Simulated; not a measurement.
# Lattice dynamics of SbP (model cell, started as zinc blende), part 2 of 2

Aim: the vibrations of SbP (model cell, started as zinc blende), their spectra, and whether the structure is stable.

DFT LDA, scalar-relativistic, plane waves, PAW.

So far. Step 4 (Relaxing to small forces for the phonons): The forces vanish by symmetry and the pressure is -0.001 GPa, within the tolerances set. The cell now holds 29.18 Å³/atom. The relaxed cell has a = 6.158 Å (conventional setting).

The structure was built from a prototype and need not be the compound's stable phase.

## 5. Linear response at the zone centre

The zone centre comes first: it holds the modes that light can see, as far as symmetry allows. No field response is asked, since the mesh shows no gap.

input.yaml reads:

```yaml
crystal:
  lattice:
    - [0.0, 3.0787780828, 3.0787780828]
    - [3.0787780828, 0.0, 3.0787780828]
    - [3.0787780828, 3.0787780828, 0.0]
  atoms:
    - { symbol: Sb, position: [0.0, 0.0, 0.0] }
    - { symbol: P, position: [0.25, 0.25, 0.25] }
kpoints:
  mp_grid: { grid: [12, 12, 12] }
hamiltonian:
  xc: lda
scf:
  occupations: { method: methfessel_paxton, width: 0.15 }
output:
  eigenvalues: true
phonons:
  method: dfpt
```

Command:

```bash
$ dft run input.yaml --threads 4 --pin off --max-ram 7168MiB --backend cpu --events-out ev --progress --plain --runs-dir out
```

Numbers of over 12 decimals in the logs are rounded to 6 here.

Log:

```text
zone centre: on kpoints.mp_grid the ground state, and the responses unless they are solved on pairs of k-points, stand on 163 of the mesh's 1728 k-points, reduced under 8 symmetry operations, with k and −k counted as one. Each operation leaves every solved displacement unchanged or reverses it
[...]
Crystal: 2 atoms, lattice volume = 58.367 Å³
Basis set: ecut = 420 eV, 1139 PW (Γ), exchange–correlation on 60×60×60 points (8 copies of the dense FFT grid, shifted against one another)
Bands: 14, of which v1, the nominal top of the filled ones, is band 10 counted from 1 (9 counted from 0)
Symmetry: 24 space group operations
k-points: 163 of 1728 (irreducible under 8 space group operations, time reversal used)
[...]
SCF iter   1: F=—  HF=-7060.772811 eV  |F-HF|=—  |Δ(HF+E_count)|=         —  Δρ=5.93e-3  dr2=1.82e-2  ethr=1.77e-3  ⟨swp⟩=5.6  Hψ=13934  notcnv=0
[...]
SCF iter  10: F=-7060.766145 eV  HF=-7060.766145 eV  |F-HF|=1.82e-12  |Δ(HF+E_count)|=  1.36e-11  S|Δr|=    0.00e0  Δρ=8.10e-8  dr2=7.80e-12  ethr=1.00e-12  ⟨swp⟩=7.2  Hψ=15261  notcnv=0
SCF 1 converged in 10 iterations: F = -7060.766145 eV  dr2 = 7.80e-12
[...]
DFPT response loops at Γ: preconditioner auto → Kerker (q_TF=auto, 2.282 Å⁻¹) (partly filled bands, converged f_vac=0.004); β = 1.00, the filter's whole step (`scf.mixing.beta` (0.50) is not read by the response loops under this deck's `scf.mixing.preconditioner`; to damp them name `kerker` or `kerker_dos`, under which they read `scf.mixing.beta`, and type it under 1.00, their step now; both keys bind the ground state too); Broyden in place of MSR1
SCF converged after 10 iterations
[...]
Free energy (F): -7060.766145 eV
[...]
Internal energy: -7060.767066 eV  (E = F + TS)
E sigma→0 (E₀):  -7060.766375 eV
Entropy (-TS):   0.000920 eV (0.460 meV/atom)
Fermi energy:    6.745612 eV
[...]
--- Band table (eV; the first three rows and the last of 163) ---
  k-point 0: bands = [... 6 lower, 2.2007, 4.5082, 4.5082, 4.5082, 7.3073, 7.3073, 7.3073, 11.4839]
  k-point 1: bands = [... 6 lower, 1.7769, 4.4169, 4.4169, 4.6760, 7.4394, 7.4407, 7.4407, 11.7993]
  k-point 2: bands = [... 6 lower, 0.8845, 4.2027, 4.2027, 4.7984, 7.7560, 7.7560, 7.9512, 12.5141]
  k-point 162: bands = [... 6 lower, -3.1399, 2.0455, 2.0961, 7.6430, 8.2454, 8.9251, 9.9897, 12.9806]
--- Phonons (Γ-DFPT): 2 representative perturbations + reference, on 163 of 1728 k-points (Σ response iterations 6) ---
  k mesh reduced under 8 symmetry operations, with k and −k counted as one. Each operation leaves every solved displacement unchanged or reverses it
  ASR residual: 3.144e-5 → 0.000e0 eV/Å²; symmetrization residual: 1.806e-5 eV/Å²
  ASR residual per site (eV/Å²): 1.96e-5 3.14e-5
  Γ frequencies (cm⁻¹): 0.00 0.00 0.00 256.44 256.44 256.44
  non-analytic LO–TO correction: not included (Born effective charges unavailable; polar crystals: no LO–TO splitting at Γ)
```

Run time: 9.5 s. Hardware: 4 threads of Arm Neoverse V2, shared host; peak memory 0.66 GiB; 35 s of CPU time.

Reading the cycles: dr2 is the Hartree energy of the density residual (eV), the measure of convergence; HF is the Harris–Foulkes estimate of the energy, which meets the free energy F at convergence.

Numbers from this step:

| Quantity | Value |
| --- | --- |
| sum-rule residual before enforcement | 3.14e-5 eV/Å² |
| point group | -43m |
| highest optical mode at the zone centre (no LO-TO term) | 256.4 cm⁻¹ |
| lowest optical zone-centre mode | 256.4 cm⁻¹ |

Patterns of degenerate modes are one choice out of their space. The modes at Γ (shares of kinetic energy by element, %):

```csv
mode,frequency (cm⁻¹),symmetry,Sb %,P %
1,0.0,acoustic,80,20
2,0.0,acoustic,80,20
3,0.0,acoustic,80,20
4,256.4,T2,20,80
5,256.4,T2,20,80
6,256.4,T2,20,80
```

Displacements in mode 4 (256.4 cm⁻¹), the largest set to 1:
```
Sb1  0.00 -0.25  0.00
P2   0.00  1.00  0.00
```

Before it was imposed, the acoustic sum rule was missed by 3.1e-5 eV/Å². Small misses are needed for a sound result but don't prove that mesh and cutoff are converged. The lowest optical mode is real, 256 cm⁻¹.

## 6. Phonons on a q mesh

Stability and thermal properties need the whole zone. Linear response on a 4×4×4 q mesh gives force constants as far as a supercell of that size would.

input.yaml, as its differences from that of step 5:

```diff
@@ -18 +18,8 @@
   method: dfpt
+  qmesh: [4, 4, 4]
+  temperatures: { t_max: 1000, t_step: 50 }
+  qpath:
+    path:
+      - [[0.0, 0.0, 0.0], [-0.5, -0.5, 0.0], [-0.375, -0.375, 0.25]]
+      - [[-0.375, 0.0, 0.375], [0.0, 0.0, 0.0], [0.0, 0.0, 0.5], [-0.5, -0.25, 0.25], [-0.5, -0.5, 0.0]]
+    npoints: 10
```

Log:

```text
Warning: phonons: the dynamical matrix that this run interpolates holds no multipole term above the dipole-dipole one, and a site of this crystal is no centre of inversion, so its interpolated transverse optical and acoustic branches and sound speeds can stay off near Gamma, and the density of states and the thermodynamics with them. What a run solves at a wave vector of phonons.qpoints, Gamma apart, where the deck admits one, is free of this, and under fd what a larger phonons.supercell samples
[...]
Crystal: 2 atoms, lattice volume = 58.367 Å³
Basis set: ecut = 420 eV, 1139 PW (Γ), exchange–correlation on 60×60×60 points (8 copies of the dense FFT grid, shifted against one another)
Bands: 14, of which v1, the nominal top of the filled ones, is band 10 counted from 1 (9 counted from 0)
Symmetry: 24 space group operations
k-points: 72 of 1728 (time reversal used)
[...]
SCF iter   1: F=—  HF=-7060.772874 eV  |F-HF|=—  |Δ(HF+E_count)|=         —  Δρ=5.92e-3  dr2=1.82e-2  ethr=1.77e-3  ⟨swp⟩=5.6  Hψ=6101  notcnv=0
[...]
SCF iter  11: F=-7060.766145 eV  HF=-7060.766145 eV  |F-HF|=2.73e-12  |Δ(HF+E_count)|=  2.27e-11  S|Δr|=    0.00e0  Δρ=1.52e-8  dr2=1.03e-13  ethr=1.00e-12  ⟨swp⟩=8.1  Hψ=5656  notcnv=0
SCF 1 converged in 11 iterations: F = -7060.766145 eV  dr2 = 1.03e-13
[...]
SCF iter   4: F=-7060.766145 eV  HF=-7060.766145 eV  |F-HF|=1.00e-11  |Δ(HF+E_count)|=  1.18e-11  S|Δr|=    0.00e0  Δρ=1.46e-7  dr2=9.48e-12  ethr=1.00e-12  ⟨swp⟩=3.3  Hψ=3756  notcnv=0
SCF 2 converged in 4 iterations: F = -7060.766145 eV  dr2 = 9.48e-12
phonons: the bands overlap, so this run is a metal and interpolates without the dipole-dipole term. If the crystal is really an insulator or semiconductor, its LO-TO splitting is missing
NSCF: frozen V_eff on 72 k-points
WARN: eigensolver did not converge in 4 slots of this pass, the one above among them; of largest residual over every band (k=3): 1 band(s) unlocked (lowest unlocked band 13, counted from 0; max residual 3.35e-5 eV among the unlocked bands, 3.35e-5 eV over every band); of lowest unlocked band (k=2): band 13
[...]
DFPT response loops at q = (0, 0, 0) (fractional): preconditioner auto → Kerker (q_TF=auto, 2.282 Å⁻¹) (partly filled bands, converged f_vac=0.004); β = 1.00, the filter's whole step (`scf.mixing.beta` (0.50) is not read by the response loops under this deck's `scf.mixing.preconditioner`; to damp them name `kerker` or `kerker_dos`, under which they read `scf.mixing.beta`, and type it under 1.00, their step now; both keys bind the ground state too); Broyden in place of MSR1
[...]
SCF converged after 11 iterations
[...]
Free energy (F): -7060.766145 eV
[...]
Internal energy: -7060.767066 eV  (E = F + TS)
E sigma→0 (E₀):  -7060.766375 eV
Entropy (-TS):   0.000920 eV (0.460 meV/atom)
Fermi energy:    6.745614 eV
[...]
--- Band table (eV; the first three rows and the last of 72) ---
  k-point 0: bands = [... 6 lower, 2.2007, 4.5082, 4.5082, 4.5082, 7.3073, 7.3073, 7.3073, 11.4839]
  k-point 1: bands = [... 6 lower, 1.7769, 4.4169, 4.4169, 4.6760, 7.4394, 7.4407, 7.4407, 11.7993]
  k-point 2: bands = [... 6 lower, 0.8845, 4.2027, 4.2027, 4.7984, 7.7560, 7.7560, 7.9512, 12.5141]
  k-point 71: bands = [... 6 lower, -3.1399, 2.0455, 2.0961, 7.6430, 8.2454, 8.9251, 9.9897, 12.9806]
--- Phonons (Γ-DFPT): 2 representative perturbations + reference (Σ response iterations 6) ---
  ASR residual: 1.615e-5 → 0.000e0 eV/Å²; symmetrization residual: 1.803e-5 eV/Å²
  ASR residual per site (eV/Å²): 1.36e-5 1.62e-5
  Γ frequencies (cm⁻¹): 0.00 0.00 0.00 256.44 256.44 256.44
--- Phonons (arbitrary-q DFPT): 8 irreducible q on the 4×4×4 mesh ---
  q = [0.0000, 0.0000, 0.0000] (star 1, of the zone-centre solve; hermiticity 6.04e-6, symmetrization 5.69e-12): -0.00 -0.00 0.00 256.44 256.44 256.44
  q = [0.0000, 0.0000, 0.2500] (star 8, 2 solved perturbations on 936 of 1728 k-point pairs; hermiticity 6.83e-6, symmetrization 4.19e-12): -41.22 -41.22 50.13 203.16 208.38 208.38
[...]
q = [0.0000, 0.2500, 0.2500] (star 6, 4 solved perturbations in 1608 linear systems a pass and spin channel, the states on 510 of 1728 k-point pairs; hermiticity 6.18e-6, symmetrization 1.43e-12): -67.30 -67.30 69.85 162.22 162.22 210.12
[...]
sum rule: each row above includes the acoustic sum rule's correction from the zone centre's row sums; it moved no ω² by more than (0.38 cm⁻¹)²
  mesh force constants: q→R imaginary residual 1.48e-18; ASR residual 1.615e-5 → 0.000e0 eV/Å²; symmetrization residual 1.776e-15 eV/Å²
  interpolated dispersion: 62 rows × 6 modes
  density of states and harmonic sums: on the 20×20×20 q-mesh, interpolated from the force constants of a 4×4×4 supercell (no non-analytic term)
  largest difference from the sums on the solved wave vectors: F 2.73e-3 eV, S 4.07e-6 and C_V 1.33e-6 eV/K
  zero-point energy: 0.038159 eV/cell   skipped modes (ω ≤ 0): 513, of them read as no rigid motion or as one in doubt: 510 (2.000e0 modes/cell left out, lowest -77.94 cm⁻¹)   left out of the sums: 3.33e-1 of the cell's modes: C_V's classical limit lies that fraction below 3 k_B per atom; for a crystal, a wire or a layer, F and S can be off by more, and a phonons.interpolated_qmesh denser along its periods is the remedy for the sampling
```

Run time: 3.6 min. Hardware: 4 threads; peak memory 3.1 GiB.

This step gave:

* sum-rule residual before enforcement: 1.62e-5 eV/Å²
* lowest frequency on the path: -77.77 cm⁻¹
* highest frequency on the path or at a solved wavevector: 256.4 cm⁻¹
* lowest mode on the q mesh (acoustic modes at Γ apart): -77.08 cm⁻¹

Frequencies (cm⁻¹) solved at each irreducible wavevector; negative means imaginary. Frequencies by wavevector, by row:

```csv
q in reciprocal lattice units,star,mode 1,mode 2,mode 3,mode 4,mode 5,mode 6
0 0 0,1,0,0,0,256.4,256.4,256.4
0 0 0.25,8,-41.2,-41.2,50.1,203.2,208.4,208.4
0 0 -0.5,4,-26.9,-26.9,87.4,156.7,191.8,191.8
0 0.25 0.25,6,-67.3,-67.3,69.8,162.2,162.2,210.1
0 0.25 -0.5,24,-65,-46.4,98.8,149.2,164.6,187.2
0 0.25 -0.25,12,-77.1,-45,95.2,162.7,176.6,201.5
0 -0.5 -0.5,3,-54,-54,84.2,84.2,89.4,165.1
0.25 -0.5 -0.25,6,-55.8,-35.8,105.5,165.1,168.1,183.7
```

Interpolated from a 4×4×4 q mesh. The phonon branches at the labelled points (cm⁻¹):

```csv
point,branch 1,branch 2,branch 3,branch 4,branch 5,branch 6
Γ,0,0,0,256,256,256
halfway,-67,-67,70,162,162,210
X,-54,-54,84,84,89,165
halfway,-54,-41,88,100,125,173
U,-59,-22,100,130,168,189
jump to K,-59,-22,100,130,168,189
halfway,-69,-44,71,186,186,203
Γ,0,0,0,256,256,256
halfway,-41,-41,50,203,208,208
L,-27,-27,87,157,192,192
halfway,-63,-36,105,167,174,192
W,-56,-36,106,165,168,184
halfway,-55,-38,93,127,137,177
X,-54,-54,84,84,89,165
```

The phonon branches as a text plot (rows in cm⁻¹):

```
    249 |***                         *****
    236 |  **                       *     *
    222 |   ***                   **       *
    208 |      *            ******          *
    194 |    ** *         **     *           ************
    180 |        ***    ** ******             *    ************
    166 |      *    **** **  ***               **  *********   **
    152 |                   *                    **         **
    138 |       *       *  *                                 *
    124 |        *     * **                                   *
    110 |         **    *  **                         ******  *
     96 |           *******  **                   ****      ** **
     82 |       ********       *                **            ***
     68 |    ***                *             **
     54 |   *                    *          **
     41 |  *                      ***     **
     27 |                                *
     13 | *                          *  *
     -1 |*                           ****
    -15 | *               *         **   *
    -29 |  *            ** **     ***     **    ******   ***
    -43 |   *          *     *******        ****   *  ***   ****
    -57 |    **     *******      *                  *** *********
    -71 |      *****       ******                      *
         Γ           X  U|K            Γ         L        W     X
```

Tetrahedra on a 20×20×20 mesh, mean over bins of 5 cm-1. Interpolated from a 4×4×4 q mesh. Table of phonon density of states by wavenumber; read off at these points:

```csv
wavenumber (cm⁻¹),phonon density of states (1/cm⁻¹/cell)
-78,0.0143
-62,0.0594
-48,0.0388
-38,0.0466
-28,0.00945
-12,0.00104
2,0
18,1.6e-4
32,8.2e-4
52,0.0047
68,0.0078
82,0.0137
98,0.0305
102,0.0461
112,0.0038
128,0.00693
148,0.0159
162,0.0381
172,0.0604
178,0.0535
192,0.0667
208,0.0106
228,0.00495
242,0.00273
258,3.0e-5
```

The partial phonon density of states has structure finer than the step of the table below, so its rows give means over 10 cm⁻¹, whole bins alone (the curve runs from -88.2 to 274 cm⁻¹). Peaks (cm⁻¹: height): P -63.1: 0.0183, 173.9: 0.0485, 192.1: 0.0521; Sb -63.1: 0.0383, -35.7: 0.0314, 103.2: 0.0406, 173.9: 0.0149.

Phonopy on the run's constants, 15x15x15 mesh, Gaussian sigma 2.6 cm-1. Interpolated from a 4×4×4 q mesh. The partial phonon density of states by wavenumber; means over each step; values in 1/cm⁻¹/cell:

```csv
wavenumber (cm⁻¹),P,Sb
-80,0.00365,0.00617
-70,0.0137,0.0263
-60,0.0154,0.0328
-50,0.0102,0.0258
-40,0.0105,0.0304
-30,0.00508,0.0154
-20,8.3e-4,0.00276
-10,1.8e-4,6.8e-4
0,2.0e-5,8.4e-5
10,2.8e-6,1.1e-5
20,6.6e-5,2.5e-4
30,1.3e-4,5.2e-4
40,3.6e-4,0.00139
50,8.6e-4,0.00326
60,0.00133,0.00521
70,0.00148,0.00675
80,0.00175,0.0106
90,0.00210,0.0209
100,0.00228,0.0332
110,0.00188,0.0119
120,0.00321,0.00215
130,0.00506,0.00281
140,0.00806,0.00408
150,0.0120,0.00516
160,0.0271,0.0104
170,0.0400,0.0125
180,0.0401,0.00938
190,0.0468,0.00826
200,0.0256,0.00530
210,0.00728,0.00200
220,0.00567,0.00156
230,0.00348,9.2e-4
240,0.00242,6.4e-4
250,0.00137,3.5e-4
260,1.4e-4,3.5e-5
```

Second derivatives of the energy by pair, one row for each kind of neighbour of each atom listed. Each entry sums the pair over the periodic images of the supercell that the q mesh stands for, and in a polar crystal it holds the long-range dipole part too. Force constants by pair, by row:

```csv
atom,neighbour,distance (Å),third of the trace (eV/Å²),along the pair's line (eV/Å²)
Sb1,itself,0,3.508,–
Sb1,P,2.666,-1.042,-2.515
Sb1,Sb,4.354,0.1378,-0.1442
Sb1,P,5.106,-0.0787,-0.1579
Sb1,Sb,6.158,-0.0533,-0.0481
Sb1,P,6.71,-0.0296,0.0527
P2,itself,0,2.782,–
P2,Sb,2.666,-1.042,-2.515
P2,P,4.354,0.1457,-0.0108
P2,Sb,5.106,-0.0787,-0.1579
P2,P,6.158,-0.0514,-0.0406
P2,Sb,6.71,-0.0296,0.0527
```

Symmetry leaves 8 wavevectors to solve. The lowest mode among them, the acoustic zeros apart, lies at q = (0, 0.25, -0.25) and is imaginary, 77.1i cm⁻¹, so the energy falls along it.

## 7. Another isotope

An isotope changes the mass and not the force constants, so no new electronic calculation is needed; the shifts show which modes move this element.

The same force constants with the mass of Sb changed from 121.760 to 122.904 u (phonopy, no LO-TO term). Both lists are sorted by frequency; levels can cross, so a row need not hold one and the same mode. Modes under 3 cm⁻¹ are left out. Isotope shifts, by row:

```csv
q,rank,natural mass (cm⁻¹),changed mass (cm⁻¹)
0 0 0,4,256.4,256.2
0 0 0,5,256.4,256.2
0 0 0,6,256.4,256.2
0 0 0.25,1,-41.22,-41.07
0 0 0.25,2,-41.22,-41.07
0 0 0.25,3,50.13,49.95
0 0 0.25,4,203.2,202.9
0 0 0.25,5,208.4,208.2
0 0 0.25,6,208.4,208.2
0 0 -0.5,1,-26.87,-26.77
0 0 -0.5,2,-26.87,-26.77
0 0 -0.5,3,87.37,87.01
0 0 -0.5,4,156.7,156.6
0 0 -0.5,5,191.8,191.6
0 0 -0.5,6,191.8,191.6
0 0.25 0.25,1,-67.3,-67.1
0 0.25 0.25,2,-67.3,-67.1
0 0.25 0.25,3,69.85,69.58
0 0.25 0.25,4,162.2,162
0 0.25 0.25,5,162.2,162
0 0.25 0.25,6,210.1,210
```

A mode of this element alone would shift by -0.47 %. The highest zone-centre frequency without the field goes from 256.4 to 256.2 cm⁻¹ (-0.1 %). The product of the frequency ratios over all optical modes at Γ is 0.997; the product rule, (m/m′)^(3k/2) (M′/M)^(3/2) with k = 1 such atoms and M the mass of the cell, gives 0.997.

## 8. What came out

```yaml
space_group_after_relaxation_within_0p01_a: F-43m
volume_per_atom: 29.2 Å³
electronic_character: no gap on this mesh
highest_optical_mode_at_the_zone_centre_no_lo_to_term: 256 cm⁻¹
lowest_optical_zone_centre_mode: 256 cm⁻¹
lowest_mode_on_the_q_mesh_acoustic_modes_at_gamma_apart: -77.1 cm⁻¹
highest_frequency_on_the_path_or_at_a_solved_wavevector: 256 cm⁻¹
imaginary_modes_on_the_4x4x4_q_mesh: yes
```

In words: Modes are clearly imaginary (beyond 10i cm⁻¹) at 7 of the 8 irreducible wavevectors, most at q = (0, 0.25, -0.25) (77.1i cm⁻¹), so this structure is not a minimum of the energy. The optical modes at Γ form one degenerate level at 256 cm⁻¹. The highest mode in this list at Γ, 256.4 cm⁻¹, is mostly motion of P (80 % of the kinetic energy). Where the functional closes the gap at Γ, the partly filled states at that one point of a Γ-centred mesh soften the zone-centre modes by up to a few per cent. With no gap, or one that is small against the smearing, the frequencies hang on the k mesh and the smearing, most of all near Kohn anomalies. Spin-orbit coupling is left out, which can matter for the heavy elements here. A phonon run warned that its eigensolver left some bands unconverged in a pass. The starting cell was built on a prototype and not taken from a measurement, so the phase need not exist. These are harmonic frequencies at zero temperature: anharmonic shifts, linewidths and thermal expansion are left out.

[Logs are printed without paths, hosts, clocks, repeated set-up lines and the standing remarks that a program may print on its own settings, such as how far it seeks lower states.]

[Hosts, paths, dates, database ids (printed as entryN), source tags and the programs' standing remarks are cut or masked in the printed files.]
